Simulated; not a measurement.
# Simulated STM of Fe monolayer on Ir(100), started antiferromagnetic, part 2 of 3

Wanted: filled- and empty-state images of Fe monolayer on Ir(100), started antiferromagnetic.

Plane-wave DFT, PBE, built-in PAW (the session's first sound run).

So far, work function, upper face (eV): step 2 (relaxing the slab) 4.32.

## 3. Images and spectra

This step: plane-wave DFT, PBE, built-in PAW; Tersoff-Hamann images.

In the Tersoff-Hamann model the current follows the density of the states between the Fermi level and the bias, at the tip's place. That density is a faint tail, so the mesh is dense, empty bands are added and converged tightly, and narrow windows give the spectrum.

File input.yaml:

```yaml
crystal:
  lattice:
    - [3.84, 0.0, 0.0]
    - [0.0, 3.84, 0.0]
    - [0.0, 0.0, 24.6064680851]
  atoms:
    - { symbol: Ir, position: [0.0, 0.0, 0.3454376293] }
    - { symbol: Ir, position: [0.5, 0.5, 0.3454376293] }
    - { symbol: Ir, position: [0.0, 0.5, 0.4234658938] }
    - { symbol: Ir, position: [0.5, 0.0, 0.4234658938] }
    - { symbol: Ir, position: [0.0, 0.0, 0.5019715223] }
    - { symbol: Ir, position: [0.5, 0.5, 0.5019715217] }
    - { symbol: Ir, position: [0.0, 0.5, 0.5836348124] }
    - { symbol: Ir, position: [0.5, 0.0, 0.5836348124] }
    - { symbol: Fe, position: [0.0, 0.0, 0.651042526], spin: 3.0 }
    - { symbol: Fe, position: [0.5, 0.5, 0.651042528], spin: -3.0 }
magnetization:
  spin_polarized: true
kpoints:
  mp_grid: { grid: [16, 16, 1] }
hamiltonian:
  xc: pbe
scf:
  occupations: { method: fermi_dirac, width: 0.05 }
  convergence: { dr2_threshold: 1.0e-09 }
  n_extra_bands: 22
efield:
  axis: 3
  dipole_correction: true
  ramp_position: 0.97
  ramp_width: 0.06
output:
  band_densities:
    - { e_range: [-0.2, 0] }
    - { e_range: [-0.7, 0] }
    - { e_range: [-1.5, 0] }
    - { e_range: [0, 0.2] }
    - { e_range: [0, 0.7] }
    - { e_range: [0, 1.5] }
    - { e_range: [-2.0, -1.8] }
    - { e_range: [-1.8, -1.6] }
    - { e_range: [-1.6, -1.4] }
    - { e_range: [-1.4, -1.2] }
    - { e_range: [-1.2, -1.0] }
    - { e_range: [-1.0, -0.8] }
    - { e_range: [-0.8, -0.6] }
    - { e_range: [-0.6, -0.4] }
    - { e_range: [-0.4, -0.2] }
    - { e_range: [0.2, 0.4] }
    - { e_range: [0.4, 0.6] }
    - { e_range: [0.6, 0.8] }
    - { e_range: [0.8, 1.0] }
    - { e_range: [1.0, 1.2] }
    - { e_range: [1.2, 1.4] }
    - { e_range: [1.4, 1.6] }
    - { e_range: [1.6, 1.8] }
    - { e_range: [1.8, 2.0] }
  band_residual_tolerance: 0.0001
  dos: { projected: true, e_range: [-5, 4] }
  write_potential: true
  write_density: true
  volumetric_format: npy
```

Launch:

```
> dft run input.yaml --threads 4 --pin off --max-ram 6144MiB --backend cpu --events-out ev --progress --plain --runs-dir out
```

Numbers of over 12 decimals in the logs are rounded to 6 here.

Output:

```text
[...]
Crystal: 10 atoms, lattice volume = 362.837 Å³
Basis set: ecut = 420 eV, 7123 PW (Γ)
Bands: 106, of which v1, the nominal top of the filled ones, is band 84 counted from 1 (83 counted from 0)
Symmetry: 8 space group operations
k-points: 45 of 256
[...]
Starting moments: Σ|m| = 6 μB on 2 of 10 sites
[...]
SCF iter   1: F=—  HF=-104439.890292 eV  |F-HF|=—  |Δ(HF+E_count)|=         —  Δρ=2.20e-2 (↑2.20e-2 ↓2.20e-2)  dr2=1.14e1  dr2_m=6.46e-1  M=0.000 μB ∫|m|=6.868 μB  β_m=0.30  ethr=3.10e-3  p=0.000 e·Å  D=6.87e-7 V/Å  ΔV_dip=-0.00 eV  dr2_dipole=9.37e-1  V_vac-E_F(+/−)=6.61/6.61 eV  ⟨swp⟩=7.8  Hψ=41749  notcnv=0  defer=169
[...]
SCF iter  15: F=-104438.626961 eV  HF=-104438.626961 eV  |F-HF|=8.29e-10  |Δ(HF+E_count)|=  3.35e-10  Δρ=2.28e-7 (↑2.28e-7 ↓2.26e-7)  dr2=7.75e-10  dr2_m=1.42e-10  M=0.000 μB ∫|m|=6.404 μB  ethr=1.00e-12  p=0.094 e·Å  D=4.69e-2 V/Å  ΔV_dip=-1.15 eV  dr2_dipole=2.70e-10  V_vac-E_F(+/−)=4.36/5.52 eV  ⟨swp⟩=15.6  Hψ=40556  notcnv=0
SCF 1 converged in 15 iterations: F = -104438.626961 eV  dr2 = 7.75e-10
[...]
solved again in the potential of the output density, not every published eigenvalue holds within its bar: in spin ↑, 1070 eigenvalues moved, the lowest at band 0; the one that moved furthest (k=44, band 8), published at -82.721 eV, moved by 0.00023 eV, against a bar of 0.00012 eV; in spin ↓, 1071 eigenvalues moved, the lowest at band 0; the one that moved furthest (k=44, band 8), published at -82.721 eV, moved by 0.0 [...]
[...]
NSCF: frozen V_eff on 4 k-points
efield: sawtooth ramp at fractional position 0.9700 (kept from the solve that this one continues, or follows in the run), width 0.0600; the density the first Hamiltonian is built on has a dipole p = 0.094 e·Å; the dipole correction subtracts the counter field D = 4.69e-2 V/Å, which shifts the + side's vacuum level by -1.15 eV against the − side's; the planar-averaged density in the ramp window peaks in size at 9.9e-6 e/Å³
SCF converged after 15 iterations
Magnetization: 0.0000 μB (84.0000 up, 84.0000 down)
Absolute magnetization: 6.4166 μB (∫|ρ↑−ρ↓|, with the PAW one-centre terms)
[...]
Per-site moments (μB) at R_I (Å): [(-0.00228154, 1.120057), (0.00228225, 1.120057), (2.3117140816844568e-7, 1.120057), (2.3117140793999068e-7, 1.120057), (-0.088327, 1.120057), (0.088327, 1.120057), (-2.7780692851922484e-7, 1.046610), (-2.778069286532086e-7, 1.046610), (2.761035, 1.046610), (-2.761036, 1.046610)]
Free energy (F): -104438.626961 eV
[...]
Internal energy: -104438.539407 eV  (E = F + TS)
E sigma→0 (E₀):  -104438.583184 eV
Entropy (-TS):   -0.087554 eV (-8.755 meV/atom)
Fermi energy:    6.175549 eV
Dipole field:    D = 0.046914 V/Å  (p = 0.094071 e·Å, saw-weighted, corrected)
Work function:   Φ+ = 4.3648 eV   Φ− = 5.5192 eV
[...]
--- Band table (eV; the first three rows and the last of 90) ---
  k-point 0 ↑: bands = [... 80 lower, 6.4977, 6.6855, 6.7319, 6.7602, 6.7602, 6.9267, 7.0869, 7.1174, ... 18 higher]
  k-point 1 ↑: bands = [... 80 lower, 6.3771, 6.5110, 6.6817, 6.7291, 6.8368, 6.9207, 6.9972, 7.1327, ... 18 higher]
  k-point 2 ↑: bands = [... 80 lower, 6.3516, 6.4038, 6.5216, 6.6217, 6.6663, 6.7323, 6.9629, 7.0534, ... 18 higher]
  k-point 44 ↓: bands = [... 80 lower, 5.9323, 6.2656, 6.2656, 6.4680, 6.5350, 6.5350, 6.5728, 6.7626, ... 18 higher]
--- Band densities, each state counted as filled ---
  window                                       electrons  max residual (eV)  cut levels
  e_range: [-0.2, 0]                 1.125000 + 1.125000             3.1e-6           0
  e_range: [-0.7, 0]                 4.265625 + 4.265625             3.1e-6           0
  e_range: [-1.5, 0]                 8.808594 + 8.808594             3.1e-6           0
  e_range: [0, 0.2]                  1.089844 + 1.089844             1.1e-5           0
  e_range: [0, 0.7]                  4.632812 + 4.632812             3.4e-5           0
  e_range: [0, 1.5]                  9.761719 + 9.761719             3.4e-5           0
  e_range: [-2, -1.8]                1.167969 + 1.167969             1.1e-6           0
  e_range: [-1.8, -1.6]              1.367188 + 1.367188             1.1e-6           0
  e_range: [-1.6, -1.4]              1.503906 + 1.503906             1.2e-6           0
  e_range: [-1.4, -1.2]              0.839844 + 0.839844             9.4e-7           0
  e_range: [-1.2, -1]                1.183594 + 1.183594             1.1e-6           0
  e_range: [-1, -0.8]                1.269531 + 1.269531             1.1e-6           0
  e_range: [-0.8, -0.6]              1.035156 + 1.035156             1.1e-6           0
  e_range: [-0.6, -0.4]              1.359375 + 1.359375             1.7e-6           0
  e_range: [-0.4, -0.2]              1.304688 + 1.304688             2.6e-6           0
  e_range: [0.2, 0.4]                1.128906 + 1.128906             1.1e-5           0
  e_range: [0.4, 0.6]                1.441406 + 1.441406             3.4e-5           0
  e_range: [0.6, 0.8]                2.070312 + 2.070312             3.2e-5           0
  e_range: [0.8, 1]                  1.882812 + 1.882812             3.2e-5           0
  e_range: [1, 1.2]                  1.308594 + 1.308594             2.4e-5           0
  e_range: [1.2, 1.4]                0.726562 + 0.726562             2.5e-5           0
  e_range: [1.4, 1.6]                0.351562 + 0.351562             1.6e-5           0
  e_range: [1.6, 1.8]                0.429688 + 0.429688             2.8e-5           0
  e_range: [1.8, 2]                  0.292969 + 0.292969             2.2e-5           0
```

The job ended after 3.1 min (4 threads of Arm Neoverse V2, shared host; peak memory 3.6 GiB).

This step gave:

```yaml
energy_at_zero_smearing: -104438.5832 eV
work_function_upper_face: 4.365 eV
work_function_lower_face: 5.519 eV
dipole_along_the_normal: 0.09407 e·Å
decay_constant_at_minus_0p2_v: 1.126 Å⁻¹
decay_constant_at_minus_0p7_v: 1.171 Å⁻¹
decay_constant_at_minus_1p5_v: 1.182 Å⁻¹
decay_constant_at_plus_0p2_v: 1.051 Å⁻¹
decay_constant_at_plus_0p7_v: 1.006 Å⁻¹
decay_constant_at_plus_1p5_v: 0.9819 Å⁻¹
step_between_the_vacuum_levels: -1.154 eV
```

Tip height over the top atom over a1 and a2. Constant current at the density 1.452e-04 e/Å^3, sample bias +0.2 V, tip polarisation 0.4 along the up spin.

Values in Å, 12 rows by 16 columns, each cell a mean:
```
3.07 3.07 3.06 3.04 3.02 3.00 2.98 2.97 2.97 2.97 2.99 3.01 3.03 3.05 3.06 3.07
3.06 3.05 3.05 3.03 3.01 3.00 2.98 2.97 2.97 2.97 2.99 3.00 3.02 3.04 3.05 3.06
3.04 3.03 3.03 3.02 3.00 2.99 2.98 2.97 2.97 2.97 2.98 3.00 3.01 3.02 3.03 3.03
3.01 3.01 3.00 3.00 2.99 2.98 2.98 2.97 2.97 2.97 2.98 2.99 2.99 3.00 3.00 3.01
2.98 2.98 2.98 2.98 2.98 2.97 2.97 2.97 2.97 2.97 2.97 2.98 2.98 2.98 2.98 2.98
2.97 2.97 2.97 2.97 2.97 2.97 2.97 2.96 2.96 2.97 2.97 2.97 2.97 2.97 2.97 2.97
2.97 2.97 2.97 2.97 2.97 2.97 2.97 2.97 2.97 2.97 2.97 2.97 2.97 2.97 2.97 2.97
2.99 2.99 2.99 2.99 2.98 2.98 2.97 2.97 2.97 2.97 2.97 2.98 2.98 2.99 2.99 2.99
3.02 3.02 3.01 3.01 3.00 2.99 2.98 2.97 2.97 2.97 2.98 2.99 3.00 3.01 3.02 3.02
3.05 3.04 3.04 3.02 3.01 2.99 2.98 2.97 2.97 2.97 2.99 3.00 3.02 3.03 3.04 3.05
3.07 3.06 3.05 3.04 3.02 3.00 2.98 2.97 2.97 2.97 2.99 3.01 3.03 3.04 3.06 3.06
3.07 3.07 3.06 3.04 3.02 3.00 2.98 2.97 2.97 2.97 2.99 3.01 3.03 3.05 3.06 3.07
```
Columns: a1 from 0 to 0.963; rows upwards: a2 from 0 to 0.963.

Tip height over the top atom over a1 and a2. Constant current at the density 5.082e-04 e/Å^3, sample bias -0.7 V.

Ten even steps from '_' (2.963 Å) to '@' (3.025 Å):
```
@@@@@@@@%%##**++==--::..________..::--==++**##%%@@@@@@
@@@@@@@@%%##**++==--::....____....::--==++**##%%@@@@@@
@@@@@@%%%%##**++++==--::........::--==++++**##%%%%@@@@
%%%%%%%%####****++====--::::::::--====++****####%%%%%%
############****++++======----======++++****##########
******************++++++++++++++++++++****************
++++++++****************************************++++++
======++++++******####################******++++++====
------====++++**######%%%%%%%%%%%%######**++++====----
::::::--====++**####%%%%%%%%%%%%%%%%####**++====--::::
......::--==++**##%%%%@@@@@@@@@@@@%%%%##**++==--::....
____....::==++**##%%%%@@@@@@@@@@@@%%%%##**++==::....__
______..::--++**##%%%%@@@@@@@@@@@@%%%%##**++--::..____
______..::--++**##%%%%@@@@@@@@@@@@%%%%##**++--::..____
____....::==++**##%%%%@@@@@@@@@@@@%%%%##**++==::....__
......::--==++**##%%%%@@@@@@@@@@@@%%%%##**++==--::....
::::::--====++**####%%%%%%%%%%%%%%%%####**++====--::::
------====++++**######%%%%%%%%%%%%######**++++====----
======++++++******####################******++++++====
++++++++****************************************++++++
******************++++++++++++++++++++****************
############****++++======----======++++****##########
%%%%%%%%####****++====--::::::::--====++****####%%%%%%
@@@@@@%%%%##**++++==--::........::--==++++**##%%%%@@@@
@@@@@@@@%%##**++==--::....____....::--==++**##%%@@@@@@
@@@@@@@@%%##**++==--::..________..::--==++**##%%@@@@@@
@@@@@@@@%%##**++==--::..________..::--==++**##%%@@@@@@
```
Columns: a1 from 0 to 0.963; rows upwards: a2 from 0 to 0.963.

Tip height over the top atom over a1 and a2. Constant current at the density 5.082e-04 e/Å^3, sample bias -0.7 V, tip polarisation 0.4 along the up spin.

Ten even steps from '0' (2.91 Å) to '9' (3.11 Å):
```
999988765443222234456788999
999987765443222234456778999
999887665433222233456678899
888877655433222233455677888
887776654432222223445667778
777666544332211223344566677
666655443322111122334455666
555554433221111112233445555
444444332211100111223344444
444333322111000011122333344
333332221110000001112223333
222222211100000000111222222
222222111000000000011122222
222222111000000000011122222
222222211100000000111222222
333332221110000001112223333
444333322111000011122333344
444444332211100111223344444
555554433221111112233445555
666655443322111122334455666
777666544332211223344566677
887776654432222223445667778
888877655433222233455677888
999887665433222233456678899
999987765443222234456778999
999988765443222234456788999
999988765443222234456788999
```
Columns: a1 from 0 to 0.963; rows upwards: a2 from 0 to 0.963.

Tip height over the top atom over a1 and a2. Constant current at the density 1.557e-05 e/Å^3, sample bias -0.7 V, tip polarisation 0.4 along the up spin.

Ten even steps from '0' (4.44 Å) to '9' (4.56 Å):
```
999988776554444445567788999
999988766544433444566788999
999887765544333344556778899
888877665443333334456677888
888776655433322333455667788
777766554332222223345566777
776665543322211222334556667
666555433221111112233455566
555544332211111111223344555
554443322111000011122334445
444433221110000001112233444
444333221100000000112233344
443332211100000000111223334
443332211100000000111223334
444333221100000000112233344
444433221110000001112233444
554443322111000011122334445
555544332211111111223344555
666555433221111112233455566
776665543322211222334556667
777766554332222223345566777
888776655433322333455667788
888877665443333334456677888
999887765544333344556778899
999988766544433444566788999
999988776554444445567788999
999988776554444445567788999
```
Columns: a1 from 0 to 0.963; rows upwards: a2 from 0 to 0.963.

Density over a1 and a2. Constant height 4.5 Å over the top atom, sample bias +0.7 V, tip polarisation 0.4 along the up spin.

Ten even steps from '_' (2.82 × 1e-5 e/Å³) to '@' (2.93 × 1e-5 e/Å³):
```
@@@@@@%%####++==--::..____________..::--==++####%%@@@@
@@@@@@%%##**++==--::..____________..::--==++**##%%@@@@
%%%%%%####**++==--::..____________..::--==++**####%%%%
%%######**++++==--::..____________..::--==++++**######
####****++++==----::....________....::----==++++****##
**++++++++==----::::....________....::::----==++++++++
==========----::::::......____......::::::----========
------------::::::....................::::::----------
::::::::::::::::........................::::::::::::::
......................................................
__________....................................________
______________............................____________
________________........................______________
________________........................______________
______________............................____________
__________....................................________
......................................................
::::::::::::::::........................::::::::::::::
------------::::::....................::::::----------
==========----::::::......____......::::::----========
**++++++++==----::::....________....::::----==++++++++
####****++++==----::....________....::----==++++****##
%%######**++++==--::..____________..::--==++++**######
%%%%%%####**++==--::..____________..::--==++**####%%%%
@@@@@@%%##**++==--::..____________..::--==++**##%%@@@@
@@@@@@%%####++==--::..____________..::--==++####%%@@@@
@@@@@@%%%%##**==--::..____________..::--==**##%%%%@@@@
```
Columns: a1 from 0 to 0.963; rows upwards: a2 from 0 to 0.963.

The local density of states 4 A over the top atom by energy, zero at the Fermi level; values in e/(Å³ eV):

| energy (eV) | mean over the cell | over the first top atom | over the second top atom | over Fe (atom 9) | over Ir (atom 7) |
| --- | --- | --- | --- | --- | --- |
| -1.90 | 5.9e-6 | 5.9e-6 | 5.9e-6 | 5.9e-6 | 5.9e-6 |
| -1.70 | 7.1e-6 | 6.5e-6 | 6.5e-6 | 6.5e-6 | 7.6e-6 |
| -1.50 | 1.2e-5 | 9.3e-6 | 9.3e-6 | 9.3e-6 | 1.4e-5 |
| -1.30 | 9.2e-6 | 8.6e-6 | 8.6e-6 | 8.6e-6 | 9.6e-6 |
| -1.10 | 1.3e-5 | 1.2e-5 | 1.2e-5 | 1.2e-5 | 1.4e-5 |
| -0.90 | 1.4e-5 | 1.3e-5 | 1.3e-5 | 1.3e-5 | 1.4e-5 |
| -0.70 | 1.8e-5 | 1.7e-5 | 1.7e-5 | 1.7e-5 | 1.8e-5 |
| -0.50 | 3.5e-5 | 3.5e-5 | 3.5e-5 | 3.5e-5 | 3.5e-5 |
| -0.30 | 1.1e-4 | 1.2e-4 | 1.2e-4 | 1.2e-4 | 1.1e-4 |
| -0.10 | 9.9e-5 | 1.0e-4 | 1.0e-4 | 1.0e-4 | 9.5e-5 |
| 0.10 | 9.3e-5 | 9.5e-5 | 9.5e-5 | 9.5e-5 | 9.1e-5 |
| 0.30 | 1.3e-4 | 1.3e-4 | 1.3e-4 | 1.3e-4 | 1.3e-4 |
| 0.50 | 7.6e-5 | 7.8e-5 | 7.8e-5 | 7.8e-5 | 7.5e-5 |
| 0.70 | 2.2e-4 | 2.3e-4 | 2.3e-4 | 2.3e-4 | 2.1e-4 |
| 0.90 | 1.6e-4 | 1.7e-4 | 1.7e-4 | 1.7e-4 | 1.6e-4 |
| 1.10 | 4.9e-5 | 5.1e-5 | 5.1e-5 | 5.1e-5 | 4.8e-5 |
| 1.30 | 1.6e-4 | 1.7e-4 | 1.7e-4 | 1.7e-4 | 1.6e-4 |
| 1.50 | 5.4e-5 | 5.7e-5 | 5.7e-5 | 5.7e-5 | 5.2e-5 |
| 1.70 | 3.5e-4 | 3.5e-4 | 3.5e-4 | 3.5e-4 | 3.4e-4 |
| 1.90 | 1.5e-4 | 1.5e-4 | 1.5e-4 | 1.5e-4 | 1.4e-4 |

Spin polarisation of the vacuum states at 4 A against energy, zero at the Fermi level:

| energy (eV) | mean over the cell | over the first top atom | over the second top atom | over Fe (atom 9) | over Ir (atom 7) |
| --- | --- | --- | --- | --- | --- |
| -1.90 | 2.2e-5 | 0.236 | -0.234 | 0.236 | 0.00133 |
| -1.70 | 1.6e-5 | 0.122 | -0.121 | 0.122 | 9.1e-4 |
| -1.50 | 1.0e-5 | 0.00990 | -0.00997 | 0.00990 | 6.2e-4 |
| -1.30 | 6.0e-6 | 0.0489 | -0.0485 | 0.0489 | 7.0e-4 |
| -1.10 | 1.8e-6 | -0.00841 | 0.00836 | -0.00841 | 5.3e-4 |
| -0.90 | 1.1e-5 | 0.0909 | -0.0902 | 0.0909 | 8.4e-4 |
| -0.70 | 7.5e-6 | 0.0678 | -0.0672 | 0.0678 | 7.7e-4 |
| -0.50 | 4.2e-5 | 0.370 | -0.368 | 0.370 | 0.00177 |
| -0.30 | 6.2e-5 | 0.538 | -0.535 | 0.538 | 0.00249 |
| -0.10 | 3.9e-5 | 0.342 | -0.339 | 0.342 | 0.00178 |
| 0.10 | 1.7e-5 | 0.178 | -0.177 | 0.178 | 0.00117 |
| 0.30 | 1.3e-5 | 0.0832 | -0.0826 | 0.0832 | 8.4e-4 |
| 0.50 | 5.5e-6 | 0.0331 | -0.0328 | 0.0331 | 6.6e-4 |
| 0.70 | -2.6e-5 | -0.196 | 0.195 | -0.196 | -1.6e-4 |
| 0.90 | -1.6e-5 | -0.237 | 0.235 | -0.237 | -2.8e-4 |
| 1.10 | 1.8e-5 | 0.0476 | -0.0472 | 0.0476 | 7.2e-4 |
| 1.30 | 1.3e-5 | 0.0423 | -0.0419 | 0.0423 | 7.2e-4 |
| 1.50 | -6.1e-5 | -0.410 | 0.407 | -0.410 | -9.7e-4 |
| 1.70 | 1.7e-5 | 0.0638 | -0.0632 | 0.0638 | 8.0e-4 |
| 1.90 | 1.5e-5 | 0.0386 | -0.0382 | 0.0386 | 7.2e-4 |

(Continued in part 3 of 3.)

[Logs are printed without paths, hosts, clocks, repeated set-up lines and the standing remarks that a program may print on its own settings, such as how far it seeks lower states.]

[Hosts, paths, dates, database ids (printed as entryN), source tags and the programs' standing remarks are cut or masked in the printed files.]
